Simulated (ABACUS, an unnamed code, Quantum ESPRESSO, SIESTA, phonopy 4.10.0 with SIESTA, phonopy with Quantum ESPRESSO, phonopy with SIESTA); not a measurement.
# K3SBr (Pm-3m): modes at Γ in several programs, part 2 of 2

Wanted: relaxed cell and Γ modes of K3SBr (Pm-3m), from more than one program.

Quantum ESPRESSO 7.5; DFT LDA, scalar-relativistic, plane waves, JTH PAW pseudopotentials (first level; the others are named where they enter).

So far. Step 5 (Force constants by phonopy, Quantum ESPRESSO LDA): The lowest optical mode at Γ is imaginary, 52i cm⁻¹. Step 6 (Displaced cells, SIESTA LDA TZP): The largest force components lie between 0.012 and 0.060 eV/Å.

The structure was built from a prototype and need not be the compound's stable phase.

### Step 7. Force constants by phonopy, SIESTA LDA TZP

Level of this step: DFT LDA, numerical atomic orbitals (TZP), PseudoDojo norm-conserving pseudopotentials converted to PSML (phonopy 4.10.0 with SIESTA).

Input file phonons.py:

```python
import numpy as np
import phonopy

ph = phonopy.load('phonopy_disp.yaml', produce_fc=False, is_nac=False)
f = np.load('forces.npy')
ph.forces = f - f.mean(axis=1, keepdims=True)
ph.produce_force_constants()
ph.symmetrize_force_constants()
ph.run_qpoints([[0, 0, 0]])
print('THz', np.round(ph.qpoints.frequencies[0], 3))
ph.set_irreps([0, 0, 0], degeneracy_tolerance=0.05)
ph.show_irreps()
```

Run with:

```bash
$ python phonons.py
```

Output:

```text
THz [-1.649 -1.649 -1.649 -1.54  -1.54  -1.54  -0.     0.     0.     2.997
  2.997  2.997  4.402  4.402  4.402]

-------------------------------
  Irreducible representations
-------------------------------
q-point: [0. 0. 0.]
Point group: m-3m
Point group at q-point: m-3m

Original rotation matrices:

     1         2         3         4         5         6
 --------  --------  --------  --------  --------  --------
  1  0  0  -1  0  0   0 -1  0   0  1  0  -1  0  0   1  0  0
  0  1  0   0 -1  0   1  0  0  -1  0  0   0 -1  0   0  1  0
  0  0  1   0  0 -1   0  0  1   0  0 -1   0  0  1   0  0 -1

     7         8         9        10        11        12
 --------  --------  --------  --------  --------  --------
  0  1  0   0 -1  0   1  0  0  -1  0  0   0 -1  0   0  1  0
 -1  0  0   1  0  0   0 -1  0   0  1  0  -1  0  0   1  0  0
  0  0  1   0  0 -1   0  0 -1   0  0  1   0  0 -1   0  0  1

    13        14        15        16        17        18
 --------  --------  --------  --------  --------  --------
 -1  0  0   1  0  0   0  1  0   0 -1  0   0  0  1   0  0 -1
  0  1  0   0 -1  0   1  0  0  -1  0  0   1  0  0  -1  0  0
  0  0 -1   0  0  1   0  0 -1   0  0  1   0  1  0   0 -1  0

    19        20        21        22        23        24
 --------  --------  --------  --------  --------  --------
  0  0  1   0  0 -1   0  0  1   0  0 -1   0  0  1   0  0 -1
  0 -1  0   0  1  0  -1  0  0   1  0  0   0  1  0   0 -1  0
  1  0  0  -1  0  0   0 -1  0   0  1  0  -1  0  0   1  0  0

    25        26        27        28        29        30
 --------  --------  --------  --------  --------  --------
  0  0 -1   0  0  1   0  0 -1   0  0  1   0  0 -1   0  0  1
  1  0  0  -1  0  0   0 -1  0   0  1  0  -1  0  0   1  0  0
  0 -1  0   0  1  0  -1  0  0   1  0  0   0  1  0   0 -1  0

    31        32        33        34        35        36
 --------  --------  --------  --------  --------  --------
  0  0 -1   0  0  1   0  1  0   0 -1  0   1  0  0  -1  0  0
[...]
37        38        39        40        41        42
 --------  --------  --------  --------  --------  --------
[...]
43        44        45        46        47        48
 --------  --------  --------  --------  --------  --------
[...]
Transformation matrix:

 1.000  0.000  0.000
 0.000  1.000  0.000
 0.000  0.000  1.000

Rotation matrices after transformation matrix:

     E         i        C4        S4       C4^2       sgh
 --------  --------  --------  --------  --------  --------
[...]
C4        S4       C4^2       sgh       C2        sgd
 --------  --------  --------  --------  --------  --------
[...]
C4^2       sgh       C2        sgd       C3        S6
 --------  --------  --------  --------  --------  --------
[...]
C2        sgd       C3        S6        C4        S4
 --------  --------  --------  --------  --------  --------
[...]
C3        S6        C2        sgd       C3        S6
 --------  --------  --------  --------  --------  --------
[...]
C4        S4        C3        S6        C4        S4
 --------  --------  --------  --------  --------  --------
[...]
0  1  0   0 -1  0   0  0  1   0  0 -1   0  0  1   0  0 -1
  1  0  0  -1  0  0   1  0  0  -1  0  0   0 -1  0   0  1  0

    C3        S6        C2        sgd       C3        S6
 --------  --------  --------  --------  --------  --------
  0 -1  0   0  1  0  -1  0  0   1  0  0   0 -1  0   0  1  0
  0  0  1   0  0 -1   0  0  1   0  0 -1   0  0 -1   0  0  1
 -1  0  0   1  0  0   0  1  0   0 -1  0   1  0  0  -1  0  0

    C2        sgd       C3        S6        C4        S4
 --------  --------  --------  --------  --------  --------
 -1  0  0   1  0  0   0  1  0   0 -1  0   1  0  0  -1  0  0
  0  0 -1   0  0  1   0  0 -1   0  0  1   0  0 -1   0  0  1
  0 -1  0   0  1  0  -1  0  0   1  0  0   0  1  0   0 -1  0

Character table:

  1 (  -1.649): T2u
    ( 3,   0.0) ( 3, 180.0) ( 1, 180.0) ( 1,   0.0) ( 1, 180.0) ( 1,   0.0)
    ( 1, 180.0) ( 1,   0.0) ( 1, 180.0) ( 1,   0.0) ( 1,   0.0) ( 1, 180.0)
    ( 1, 180.0) ( 1,   0.0) ( 1,   0.0) ( 1, 180.0) ( 0,   0.0) ( 0,   0.0)
    ( 1,   0.0) ( 1, 180.0) ( 0,   0.0) ( 0,   0.0) ( 1, 180.0) ( 1,   0.0)
    ( 0,   0.0) ( 0,   0.0) ( 1,   0.0) ( 1, 180.0) ( 0,   0.0) ( 0,   0.0)
    ( 1, 180.0) ( 1,   0.0) ( 0,   0.0) ( 0,   0.0) ( 1, 180.0) ( 1,   0.0)
    ( 0,   0.0) ( 0,   0.0) ( 1,   0.0) ( 1, 180.0) ( 0,   0.0) ( 0,   0.0)
    ( 1,   0.0) ( 1, 180.0) ( 0,   0.0) ( 0,   0.0) ( 1, 180.0) ( 1,   0.0)

  4 (  -1.540): T1u
    ( 3,   0.0) ( 3, 180.0) ( 1,   0.0) ( 1, 180.0) ( 1, 180.0) ( 1,   0.0)
    ( 1,   0.0) ( 1, 180.0) ( 1, 180.0) ( 1,   0.0) ( 1, 180.0) ( 1,   0.0)
    ( 1, 180.0) ( 1,   0.0) ( 1, 180.0) ( 1,   0.0) ( 0,   0.0) ( 0,   0.0)
    ( 1, 180.0) ( 1,   0.0) ( 0,   0.0) ( 0,   0.0) ( 1,   0.0) ( 1, 180.0)
    ( 0,   0.0) ( 0,   0.0) ( 1, 180.0) ( 1,   0.0) ( 0,   0.0) ( 0,   0.0)
    ( 1,   0.0) ( 1, 180.0) ( 0,   0.0) ( 0,   0.0) ( 1,   0.0) ( 1, 180.0)
    ( 0,   0.0) ( 0,   0.0) ( 1, 180.0) ( 1,   0.0) ( 0,   0.0) ( 0,   0.0)
    ( 1, 180.0) ( 1,   0.0) ( 0,   0.0) ( 0,   0.0) ( 1,   0.0) ( 1, 180.0)

  7 (  -0.000): T1u
[...]
10 (   2.997): T1u
[...]
13 (   4.402): T1u
    ( 3,   0.0) ( 3, 180.0) ( 1,   0.0) ( 1, 180.0) ( 1, 180.0) ( 1,   0.0)
    ( 1,   0.0) ( 1, 180.0) ( 1, 180.0) ( 1,   0.0) ( 1, 180.0) ( 1,   0.0)
    ( 1, 180.0) ( 1,   0.0) ( 1, 180.0) ( 1,   0.0) ( 0,   0.0) ( 0,   0.0)
    ( 1, 180.0) ( 1,   0.0) ( 0,   0.0) ( 0,   0.0) ( 1,   0.0) ( 1, 180.0)
    ( 0,   0.0) ( 0,   0.0) ( 1, 180.0) ( 1,   0.0) ( 0,   0.0) ( 0,   0.0)
    ( 1,   0.0) ( 1, 180.0) ( 0,   0.0) ( 0,   0.0) ( 1,   0.0) ( 1, 180.0)
    ( 0,   0.0) ( 0,   0.0) ( 1, 180.0) ( 1,   0.0) ( 0,   0.0) ( 0,   0.0)
    ( 1, 180.0) ( 1,   0.0) ( 0,   0.0) ( 0,   0.0) ( 1,   0.0) ( 1, 180.0)
```

Numbers from this step:

| Property | Result |
| --- | --- |
| highest optical zone-centre mode (no LO-TO term) | 146.8 cm⁻¹ |
| lowest optical zone-centre mode | -54.99 cm⁻¹ |

No LO-TO term; unit eigenvectors of the mass-weighted matrix. Modes at Γ, with each element's share of the kinetic energy (negative means imaginary):

```csv
mode,frequency (cm⁻¹),symmetry,Br %,S %,K %
1,-55.0,T2u,0,0,100
2,-55.0,T2u,0,0,100
3,-55.0,T2u,0,0,100
4,-51.4,T1u,59,1,40
5,-51.4,T1u,59,1,40
6,-51.4,T1u,59,1,40
7,0.0,T1u,35,14,51
8,0.0,T1u,35,14,51
9,0.0,T1u,35,14,51
10,100.0,T1u,6,11,83
11,100.0,T1u,6,11,83
12,100.0,T1u,6,11,83
13,146.8,T1u,0,73,26
14,146.8,T1u,0,73,26
15,146.8,T1u,0,73,26
```

Displacements in mode 3 (-55.0 cm⁻¹), the largest set to 1:
```
Br1  0.00  0.00  0.00
S2   0.00  0.00  0.00
K3   0.00  0.00  0.00
K4   0.00  0.00 -1.00
K5   0.00  0.00  1.00
```

Displacements in mode 11 (100.0 cm⁻¹), the largest set to 1:
```
Br1  0.00 -0.22 -0.18
S2   0.00  0.49  0.41
K3   0.00 -0.48  0.83
K4   0.00  1.00 -0.40
K5  -0.01 -0.48 -0.40
```

The highest optical mode goes from 111 cm⁻¹ in the first level to 147 cm⁻¹ in the same cell.

### Step 8. The two compared: Quantum ESPRESSO LDA JTH PAW 40 and SIESTA LDA TZP

Both runs label their modes, so like is set beside like.

Numbers from this step:

```yaml
root_mean_square_difference: 47.15 cm⁻¹
largest_difference: 85.68 cm⁻¹
```

Optical modes, paired by symmetry label. Frequencies side by side, by row:

```csv
q (reciprocal lattice),mode,Quantum ESPRESSO LDA JTH PAW 40 (cm⁻¹),SIESTA LDA TZP (cm⁻¹)
0 0 0,1,-51.66,-51.38
0 0 0,2,-51.66,-51.38
0 0 0,3,-51.66,-51.38
0 0 0,7,30.69,-54.99
0 0 0,8,30.69,-54.99
0 0 0,9,30.69,-54.99
0 0 0,10,82.72,99.97
0 0 0,11,82.72,99.97
0 0 0,12,82.72,99.97
0 0 0,13,111.4,146.8
0 0 0,14,111.4,146.8
0 0 0,15,111.4,146.8
```

The largest difference on the solved modes is 85.7 cm⁻¹, 77 % of the first level's highest frequency, on a mode that goes from 31 to 55i cm⁻¹.

### Step 9. All levels side by side

Results are set side by side.

Optical modes at the zone centre, no LO-TO term. Levels:

```csv
level,volume (Å³/atom),highest (cm⁻¹),median (cm⁻¹),lowest optical (cm⁻¹),imaginary modes
Quantum ESPRESSO LDA JTH PAW 40,56.69,111.4,56.7,-51.7,3
SIESTA LDA TZP,56.69,146.8,24.3,-55,6
```

The highest mode spans 111.4 to 146.8 cm⁻¹ over the rows.

### Step 10. Results

| Quantity | Value |
| --- | --- |
| highest and lowest optical mode, Quantum ESPRESSO LDA JTH PAW 40 | 111 and -52 cm⁻¹ |
| highest and lowest optical mode, SIESTA LDA TZP | 147 and -55 cm⁻¹ |
| highest optical zone-centre mode (no LO-TO term) (first level) | 111.4 cm⁻¹ |

With Quantum ESPRESSO LDA the optical modes of K3SBr at the zone centre run from 52i to 111 cm⁻¹, so the structure is a saddle point at this level. Without the LO-TO term the highest polar mode is the transverse one. In the first level's cell, SIESTA LDA TZP misses Quantum ESPRESSO LDA JTH PAW 40 by 42 % of its highest frequency (root mean square). Imaginary modes count as negative numbers here; near zero a small change of the force constants moves a frequency far, so these shares overstate differences in soft modes and another measure could rank the levels otherwise. No phonons were obtained from ABACUS LDA. Every level has imaginary modes at the zone centre, so this structure is a saddle point. No LO-TO term was added to the displaced-cell results, so polar modes near Γ lack their splitting. These are harmonic frequencies in the cell as listed, which was not relaxed: anharmonic shifts and linewidths are left out, and soft modes can hang on that cell. The unnamed code's run uses PAW files made for PBE under another functional. The structure is a hypothetical one, built on a prototype.

Measured cost (LDA, K3SBr, 5 atoms, k-mesh 4×4×4), on 2 threads of Intel Xeon Platinum 8488C (Sapphire Rapids), shared host:

| program | run | cutoff | basis | supercell | wall time |
| --- | --- | --- | --- | --- | --- |
| unnamed code | SCF | 420 eV | – | – | 2.1 s |

[Host names and launcher messages were left out of these logs when they were recorded.]

[Logs are printed without paths, hosts, clocks, repeated set-up lines and the standing remarks that a program may print on its own settings, such as how far it seeks lower states.]

[Hosts, paths, dates, database ids (printed as entryN), source tags and the programs' standing remarks are cut or masked in the printed files.]
